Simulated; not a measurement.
# YSiB in the AlB2 type: electron–phonon coupling and resistivity

Question: is the lattice of YSiB in the AlB2 type stable, and if so, what are its coupling constant and resistivity?

Method: DFT PBE, scalar-relativistic, plane waves, PAW; PAW set soft_1.

Report form: the programs' logs are mostly left out.

The structure was built from a prototype and need not be the compound's stable phase.

## (1) Set-up

It takes space group P-6m2 (No. 187, hexagonal). The conventional cell has a = 4.043 Å, b = 4.043 Å, c = 4.245 Å, α = 90.00°, β = 90.00°, γ = 120.00°. Y has 6 Si at 3.15 Å and 6 B at 3.15 Å nearest. Nearest to B lie 3 Si at 2.33 Å and 6 Y at 3.15 Å. Nearest to Si lie 3 B at 2.33 Å and 6 Y at 3.15 Å. Farther neighbours are not listed.

Structure file:

```cif
data_structure
_symmetry_space_group_name_H-M 'P-6m2'
_symmetry_Int_Tables_number 187
_cell_length_a 4.0427
_cell_length_b 4.0427
_cell_length_c 4.2448
_cell_angle_alpha 90.000
_cell_angle_beta 90.000
_cell_angle_gamma 120.000
_cell_volume 60.08
loop_
_atom_site_label
_atom_site_type_symbol
_atom_site_symmetry_multiplicity
_atom_site_Wyckoff_symbol
_atom_site_fract_x
_atom_site_fract_y
_atom_site_fract_z
_atom_site_occupancy
Y1 Y 1 a 0.00000 0.00000 0.00000 1
B1 B 1 d 0.33333 0.66667 0.50000 1
Si1 Si 1 f 0.66667 0.33333 0.50000 1
```

## (2) Rough relaxation

The start is far from rest, so a relaxation with loose thresholds does the first part.

File input.yaml:

```yaml
crystal:
  lattice:
    - [4.04267, 0.0, 0.0]
    - [-2.02133, 3.50105, 0.0]
    - [0.0, 0.0, 4.2448]
  atoms:
    - { symbol: "Y", position: [0.0, 0.0, 0.0] }
    - { symbol: B, position: [0.33333333, 0.66666667, 0.5] }
    - { symbol: Si, position: [0.66666667, 0.33333333, 0.5] }
kpoints:
  mp_grid: { grid: [6, 6, 6] }
hamiltonian:
  xc: pbe
  pseudopotentials: { kind: paw, paw: { folder: soft_1 } }
scf:
  occupations: { method: gaussian, width: 0.1 }
output:
  forces: true
  stress: true
  eigenvalues: true
relax:
  adjacent_minimum: "off"
  f_tol: 0.05
  max_steps: 80
  cell: { stress_tol: 0.5 }
```

Run with:

```sh
dft run input.yaml --threads 4 --pin off --max-ram 12288MiB --backend cpu --events-out ev --progress --plain --runs-dir out
```

Elapsed: 2.9 s, on 4 threads of AMD EPYC 9B14 (Zen 4), shared host; peak memory 0.42 GiB; 9.7 s of CPU time.

Step by step:

```
step  energy less that of the first step (eV)  largest force component (eV/Å)  pressure (GPa)  volume (Å³)
   1                                   0.0000                          0.0000          -20.47        60.08
   2                                  -0.9118                          0.0000          -15.91        52.74
   3                                  -1.4146                          0.0000           -5.39        46.94
   4                                  -1.4515                          0.0000            3.12        44.45
   5                                  -1.4710                          0.0000           -0.07        45.25
  6*                                  -1.4697                          0.0000           -0.09        45.25
```

Relaxation steps marked * repeat the geometry before them on a plane-wave basis chosen anew for their cell, so energy and pressure can jump there.

Forces are held to the 12 operations that the run works with; a distortion that breaks them can't arise in this run.

```
conventional cell, symmetrised  before  after   change
                         a (Å)   4.043  3.559  -12.0 %
                         b (Å)   4.043  3.559  -12.0 %
                         c (Å)   4.245  4.127   -2.8 %
              volume (Å³/atom)   20.03  15.08  -24.7 %
```

The relaxed structure:

```xyz
3
Lattice="3.5585 0.0000 0.0000 -1.7793 3.0818 0.0000 0.0000 0.0000 4.1265" Properties=species:S:1:pos:R:3 pbc="T T T"
Y     0.0000    0.0000    0.0000
B     0.0000    2.0545    2.0633
Si    1.7793    1.0273    2.0633
```

This step gave:

```
pressure          : -0.08529 GPa
volume per atom   : 15.08 Å³/atom
metallic on mesh  : yes
gap on the k-mesh : 0 eV
```

The largest force is now zero by symmetry and the largest stress component 0.17 GPa.

## (3) Relaxation

Lattice constant and positions set the bands and the force constants, so the cell is relaxed first.

input.yaml, the sections that differ from step 2:

```yaml
crystal:
  lattice:
    - [3.558527525, -2.541e-06, 0.0]
    - [-1.7792615619, 3.0817765072, 0.0]
    - [0.0, 0.0, 4.1265127675]
  atoms:
    - { symbol: "Y", position: [0.0, 0.0, 0.0] }
    - { symbol: B, position: [0.3333333333, 0.6666666667, 0.5] }
    - { symbol: Si, position: [0.6666666667, 0.3333333333, 0.5] }
kpoints:
  mp_grid: { grid: [9, 9, 8] }
relax:
  adjacent_minimum: "off"
  f_tol: 0.005
  max_steps: 80
  cell: { stress_tol: 0.05 }
# hamiltonian, scf, output: as in step 2
```

Elapsed: 2.4 s, on 4 threads; peak memory 0.45 GiB.

The steps of the relaxation:

```
step  energy less that of the first step (eV)  largest force component (eV/Å)  pressure (GPa)  volume (Å³)
   1                                   0.0000                          0.0000            0.02        45.25
   2                                  -0.0001                          0.0000            0.21        45.16
   3                                  -0.0001                          0.0000            0.01        45.23
   4                                  -0.0001                          0.0000            0.01        45.23
```

The log counts 1 steps on a newly chosen plane-wave basis, not all of them marked here; energy and pressure can jump at such steps.

```csv
"conventional cell, symmetrised",before,after,change
a (Å),3.559,3.561,+0.1 %
b (Å),3.559,3.561,+0.1 %
c (Å),4.127,4.119,-0.2 %
volume (Å³/atom),15.08,15.08,-0.0 %
```

The relaxed structure:

```cif
data_structure
_symmetry_space_group_name_H-M 'P 1'
_symmetry_Int_Tables_number 1
_cell_length_a 3.5611
_cell_length_b 3.5611
_cell_length_c 4.1188
_cell_angle_alpha 90.000
_cell_angle_beta 90.000
_cell_angle_gamma 120.000
_cell_volume 45.23
loop_
_atom_site_label
_atom_site_type_symbol
_atom_site_fract_x
_atom_site_fract_y
_atom_site_fract_z
_atom_site_occupancy
Y1 Y 0.00000 0.00000 0.00000 1
B2 B 0.33333 0.66667 0.50000 1
Si3 Si 0.66667 0.33333 0.50000 1
```

Numbers from this step:

```yaml
pressure: 0.01397 GPa
```

The largest force is now zero by symmetry and the largest stress component 0.019 GPa.

## (4) Relaxing tightly for phonons

No force is left; the cell is relaxed once more with another smearing and tight thresholds.

input.yaml, the sections that differ from step 3:

```yaml
crystal:
  lattice:
    - [3.5610674196, -2.5428e-06, 0.0]
    - [-1.7805315076, 3.0839761214, 0.0]
    - [0.0, 0.0, 4.1188178731]
  atoms:
    - { symbol: "Y", position: [0.0, 0.0, 0.0] }
    - { symbol: B, position: [0.3333333333, 0.6666666667, 0.5] }
    - { symbol: Si, position: [0.6666666667, 0.3333333333, 0.5] }
kpoints:
  mp_grid: { grid: [9, 9, 6] }
scf:
  occupations: { method: methfessel_paxton, width: 0.2 }
relax:
  adjacent_minimum: "off"
  f_tol: 0.001
  max_steps: 60
  cell: { stress_tol: 0.01 }
# hamiltonian, output: as in step 3
```

Run time: 2.1 s. Hardware: 4 threads; peak memory 0.43 GiB; 7.5 s of CPU time.

Little changed from the start: no atom moved by 0.005 Å and no cell edge by 0.1 %.

Numbers from this step:

```yaml
pressure: 0.003702 GPa
volume_per_atom: 15.06 Å³/atom
```

The largest force is now zero by symmetry and the largest stress component 0.0061 GPa, small enough for phonons.

## (5) Lattice stability: q 2×2×2, k 6×6×4

Before any scattering is computed, the phonons show whether the structure is a minimum.

File input.yaml:

```yaml
crystal:
  lattice:
    - [3.561166993, -2.5429e-06, 0.0]
    - [-1.7805812943, 3.0840623545, 0.0]
    - [0.0, 0.0, 4.114995895]
  atoms:
    - { symbol: "Y", position: [0.0, 0.0, 0.0] }
    - { symbol: B, position: [0.3333333333, 0.6666666667, 0.5] }
    - { symbol: Si, position: [0.6666666667, 0.3333333333, 0.5] }
kpoints:
  mp_grid: { grid: [6, 6, 4] }
hamiltonian:
  xc: pbe
  pseudopotentials: { kind: paw, paw: { folder: soft_1 } }
scf:
  occupations: { method: methfessel_paxton, width: 0.2 }
output:
  eigenvalues: true
phonons:
  method: dfpt
  qmesh: [2, 2, 2]
  temperatures: { t_max: 1000, t_step: 50 }
  qpath:
    path:
      - [[0.0, 0.0, 0.0], [0.5, 0.0, 0.0], [0.33333333, 0.33333333, 0.0], [0.0, 0.0, 0.0], [0.0, 0.0, 0.5], [0.5, 0.0, 0.5], [0.33333333, 0.33333333, 0.5], [0.0, 0.0, 0.5]]
      - [[0.5, 0.0, 0.5], [0.5, 0.0, 0.0]]
      - [[0.33333333, 0.33333333, 0.5], [0.33333333, 0.33333333, 0.0]]
    npoints: 10
```

The job ended after 14 s (4 threads; peak memory 0.54 GiB).

Numbers from this step:

* zero point energy: 0.1868 eV/cell
* share of imaginary modes in the plain interpolation between solved wavevectors: 0
* highest frequency, solved or plainly interpolated: 682.3 cm⁻¹
* Debye temperature (second moment): 706 K

Solved on the 2×2×2 mesh alone; all other wavevectors are interpolated. Phonon branches along the path, in cm⁻¹:

| point | branch 1 | branch 2 | branch 3 | branch 4 | branch 5 | branch 6 | branch 7 | branch 8 | branch 9 |
| --- | --- | --- | --- | --- | --- | --- | --- | --- | --- |
| Γ | 0 | 0 | 0 | 158 | 271 | 271 | 302 | 657 | 657 |
| halfway | 117 | 120 | 168 | 220 | 273 | 294 | 348 | 640 | 648 |
| M | 144 | 174 | 201 | 266 | 285 | 290 | 444 | 620 | 629 |
| halfway | 160 | 179 | 196 | 266 | 289 | 318 | 434 | 609 | 637 |
| K | 179 | 186 | 187 | 266 | 293 | 350 | 422 | 599 | 641 |
| halfway | 134 | 136 | 174 | 232 | 285 | 292 | 363 | 635 | 644 |
| Γ | 0 | 0 | 0 | 158 | 271 | 271 | 302 | 657 | 657 |
| halfway | 96 | 96 | 121 | 229 | 253 | 253 | 299 | 670 | 670 |
| A | 154 | 154 | 176 | 223 | 223 | 280 | 296 | 682 | 682 |
| halfway | 163 | 166 | 167 | 253 | 300 | 320 | 332 | 656 | 664 |
| L | 167 | 172 | 177 | 285 | 310 | 350 | 441 | 607 | 642 |
| halfway | 159 | 167 | 184 | 318 | 322 | 346 | 432 | 601 | 639 |
| H | 155 | 165 | 188 | 329 | 342 | 365 | 416 | 594 | 635 |
| halfway | 162 | 163 | 171 | 274 | 305 | 325 | 348 | 647 | 659 |
| A | 154 | 154 | 176 | 223 | 223 | 280 | 296 | 682 | 682 |
| jump to L | 167 | 172 | 177 | 285 | 310 | 350 | 441 | 607 | 642 |
| halfway | 161 | 166 | 189 | 288 | 295 | 314 | 443 | 618 | 631 |
| M | 144 | 174 | 201 | 266 | 285 | 290 | 444 | 620 | 629 |
| jump to H | 155 | 165 | 188 | 329 | 342 | 365 | 416 | 594 | 635 |
| halfway | 170 | 172 | 183 | 301 | 318 | 358 | 419 | 597 | 638 |
| K | 179 | 186 | 187 | 266 | 293 | 350 | 422 | 599 | 641 |

Lowest modes at the softest wavevector of the mesh. Modes at q = (0.500, 0.000, 0.000), with each element's share of the kinetic energy:

```
mode  frequency (cm⁻¹)  Y %  B %  Si %
   1             144.5   92    2     6
   2             173.5   91    1     7
   3             200.8   99    0     1
   4             266.2    9    9    82
   5             285.2    0   90    10
   6             290.2    8   20    72
```

Displacements in mode 1 (144.5 cm⁻¹), the largest set to 1, in the home cell:
```
Y1  -0.58  1.00  0.00
B2   0.22 -0.38  0.00
Si3  0.26 -0.45  0.00
```

Displacements in mode 5 (285.2 cm⁻¹), the largest set to 1, in the home cell:
```
Y1   0.00  0.00 -0.01
B2   0.00  0.00  1.00
Si3  0.00  0.00  0.21
```

Among the solved wavevectors the lowest mode, translations apart, is 144 cm⁻¹, so these are real on this k mesh.

## (6) Coupling and resistivity: q 2×2×2, k 6×6×4, scattering 8×8×8

A first run on coarse meshes.

Changes to input.yaml since step 5:

```diff
@@ -28 +28,6 @@
     npoints: 10
+  electrical_resistivity:
+    mesh: [8, 8, 8]
+    temperatures: [20.0, 50.0, 77.0, 100.0, 150.0, 200.0, 300.0, 400.0, 600.0, 800.0]
+  superconductivity: { mesh: [8, 8, 8], eliashberg_equations: false }
+  electron_occupations: "off"
```

It took 25 s on 4 threads; peak memory 0.78 GiB; 89 s of CPU time.

Numbers from this step:

* resistivity at 300 K: 17.02 μΩ cm, mean of the axes
* coupling constant λ: 0.1832
* density of states at the Fermi level: 0.2085 states/eV a spin and cell
* log mean phonon energy ħω_log: 31.06 meV
* transport coupling constant λ_tr: 0.18, 0.18, 0.1928 (xx, yy, zz)
* Drude plasma energy: 3.665, 3.665, 2.953 eV (xx, yy, zz)
* resistivity times mean free path: 28.12, 28.12, 35.29 × 10⁻¹⁶ Ω m² (xx, yy, zz)
* second-moment phonon energy ħω₂: 40.24 meV

Some points of the scattering mesh along the symmetry lines, up to three branches each (those of largest λ), at most 39 rows; the frequencies are those of the scattering step, which can differ from the solved and plainly interpolated ones; single rows converge slowly. Mode couplings:

```
   q1    q2    q3  branch  ħω (meV)      λ_q  half width (meV)
0.375  0.25     0       1     21.35   0.0393            0.0117
0.375  0.25     0       3      23.7   0.0326             0.012
0.375  0.25     0       5     36.12   0.0275            0.0235
    0     0  0.25       3        15   0.0401            0.0059
    0     0  0.25       4     28.43   0.0729            0.0386
    0     0  0.25       8     83.05   0.0288              0.13
0.375     0   0.5       1     20.65     0.07            0.0196
0.375     0   0.5       5     38.11    0.019            0.0181
0.375     0   0.5       6      42.3   0.0444            0.0521
    0     0   0.5       3     21.81   0.0699            0.0218
    0     0   0.5       6     34.76   0.0213            0.0169
    0     0   0.5       8      84.6  0.00443            0.0208
  0.5     0     0       1     17.91   0.0623            0.0131
  0.5     0     0       4     33.01   0.0218            0.0156
  0.5     0     0       5     35.36   0.0347            0.0284
```

By its own test the run is not converged in the mesh. λ = 0.183 and 17.0 μΩ cm at 300 K. The run's own test puts 120 % between its two finest meshes on the component of the resistivity at 300 K that moves most, so it is not converged. By the run's own test λ moves by 12 % between its two finest scattering meshes.

## (7) Coupling and resistivity: q 3×3×2, k 9×9×6, scattering 12×12×8

The next rung changes the q mesh, which sets the reach of the force constants and couplings; the k mesh of the density and its response; the scattering mesh, which samples the Fermi surface; the phonon self-energy between the q points, now taken in.

Changes to input.yaml since step 6:

```diff
@@ -10,3 +10,3 @@
 kpoints:
-  mp_grid: { grid: [6, 6, 4] }
+  mp_grid: { grid: [9, 9, 6] }
 hamiltonian:
@@ -20,3 +20,3 @@
   method: dfpt
-  qmesh: [2, 2, 2]
+  qmesh: [3, 3, 2]
   temperatures: { t_max: 1000, t_step: 50 }
@@ -29,5 +29,4 @@
   electrical_resistivity:
-    mesh: [8, 8, 8]
+    mesh: [12, 12, 8]
     temperatures: [20.0, 50.0, 77.0, 100.0, 150.0, 200.0, 300.0, 400.0, 600.0, 800.0]
-  superconductivity: { mesh: [8, 8, 8], eliashberg_equations: false }
-  electron_occupations: "off"
+  superconductivity: { mesh: [12, 12, 8] }
```

It took 2.9 min on 4 threads; peak memory 2.5 GiB.

This step gave:

| Property | Result |
| --- | --- |
| zero point energy | 0.1877 eV/cell |
| highest frequency, solved or plainly interpolated | 672.3 cm⁻¹ |
| Debye temperature (second moment) | 709 K |
| resistivity at 300 K | 14.27 μΩ cm, mean of the axes |
| coupling constant λ | 0.1734 |
| density of states at the Fermi level | 0.2105 states/eV a spin and cell |
| log mean phonon energy ħω_log | 31.38 meV |
| transport coupling constant λ_tr | 0.1694, 0.1694, 0.1941 (xx, yy, zz) |
| Drude plasma energy | 3.698, 3.698, 3.326 eV (xx, yy, zz) |
| resistivity times mean free path | 28.09, 28.09, 31.31 × 10⁻¹⁶ Ω m² (xx, yy, zz) |
| second-moment phonon energy ħω₂ | 40.34 meV |

The Eliashberg function α²F has structure finer than the step of the table below, so its rows give means over 2.5 meV, whole bins alone (the curve runs from 0.326 to 83.1 meV). Peaks (meV: height): α²F 19.89: 0.162, 34.24: 0.147, 37.50: 0.314, 81.19: 0.207; α²F tr 19.89: 0.172, 34.24: 0.161, 37.50: 0.303, 81.19: 0.208.

The Eliashberg function α²F by phonon energy; means over each step:

```
phonon energy (meV)      α²F   α²F tr
                2.5   3.3e-6        0
                5.0   1.6e-4   1.1e-4
                7.5   7.9e-4   7.1e-4
               10.0  0.00206  0.00175
               12.5  0.00513  0.00428
               15.0   0.0120   0.0109
               17.5   0.0364   0.0370
               20.0    0.125    0.137
               22.5   0.0827   0.0882
               25.0   0.0114   0.0109
               27.5  0.00603  0.00533
               30.0   0.0255   0.0276
               32.5   0.0703   0.0709
               35.0    0.119    0.127
               37.5    0.200    0.197
               40.0    0.101   0.0929
               42.5   0.0225   0.0214
               45.0  0.00756  0.00867
               47.5  0.00766  0.00816
               50.0   0.0111   0.0113
               52.5   0.0236   0.0231
               55.0  0.00585  0.00545
               57.5        0        0
               60.0        0        0
               62.5        0        0
               65.0        0        0
               67.5        0        0
               70.0  0.00805   0.0112
               72.5   0.0257   0.0283
               75.0   0.0458   0.0507
               77.5   0.0539   0.0584
               80.0    0.111    0.115
```

By its own test the run is not converged in the mesh. λ = 0.173 and 14.3 μΩ cm at 300 K, against 0.183 and 17.0 in the run with q 2×2×2, k 6×6×4, scattering 8×8×8 (-5.3 % and -16.2 %). The run's own test puts 40 % between its two finest meshes on the component of the resistivity at 300 K that moves most, more than that change. By the run's own test λ moves by 38 % between its two finest scattering meshes.

## (8) Resistivity: scattering mesh 18×18×12

The next rung changes the scattering mesh, which samples the Fermi surface.

Changes to input.yaml since step 7:

```diff
@@ -29,4 +29,4 @@
   electrical_resistivity:
-    mesh: [12, 12, 8]
+    mesh: [18, 18, 12]
     temperatures: [20.0, 50.0, 77.0, 100.0, 150.0, 200.0, 300.0, 400.0, 600.0, 800.0]
-  superconductivity: { mesh: [12, 12, 8] }
+  superconductivity: { mesh: [18, 18, 12] }
```

Run time: 3.1 min. Hardware: 4 threads; peak memory 2.5 GiB.

Numbers from this step:

```
resistivity at 300 K                 : 16.47 μΩ cm, mean of the axes
coupling constant λ                  : 0.2121
density of states at the Fermi level : 0.2515 states/eV a spin and cell
log mean phonon energy ħω_log        : 31.63 meV
transport coupling constant λ_tr     : 0.2065, 0.2065, 0.2309 (xx, yy, zz)
Drude plasma energy                  : 3.756, 3.756, 3.457 eV (xx, yy, zz)
resistivity times mean free path     : 25.71, 25.71, 26.84 × 10⁻¹⁶ Ω m² (xx, yy, zz)
second-moment phonon energy ħω₂      : 41.23 meV
```

By its own test the run is not converged in the mesh. λ = 0.212 and 16.5 μΩ cm at 300 K, against 0.173 and 14.3 in the run with q 3×3×2, k 9×9×6, scattering 12×12×8 (+22.3 % and +15.4 %). The run's own test puts 27 % between its two finest meshes on the component of the resistivity at 300 K that moves most, more than that change. By the run's own test λ moves by 13 % between its two finest scattering meshes.

(Continued in part 2 of 2.)

[Logs are printed without paths, hosts, clocks, repeated set-up lines and the standing remarks that a program may print on its own settings, such as how far it seeks lower states.]

[Hosts, paths, dates, database ids (printed as entryN), source tags and the programs' standing remarks are cut or masked in the printed files.]
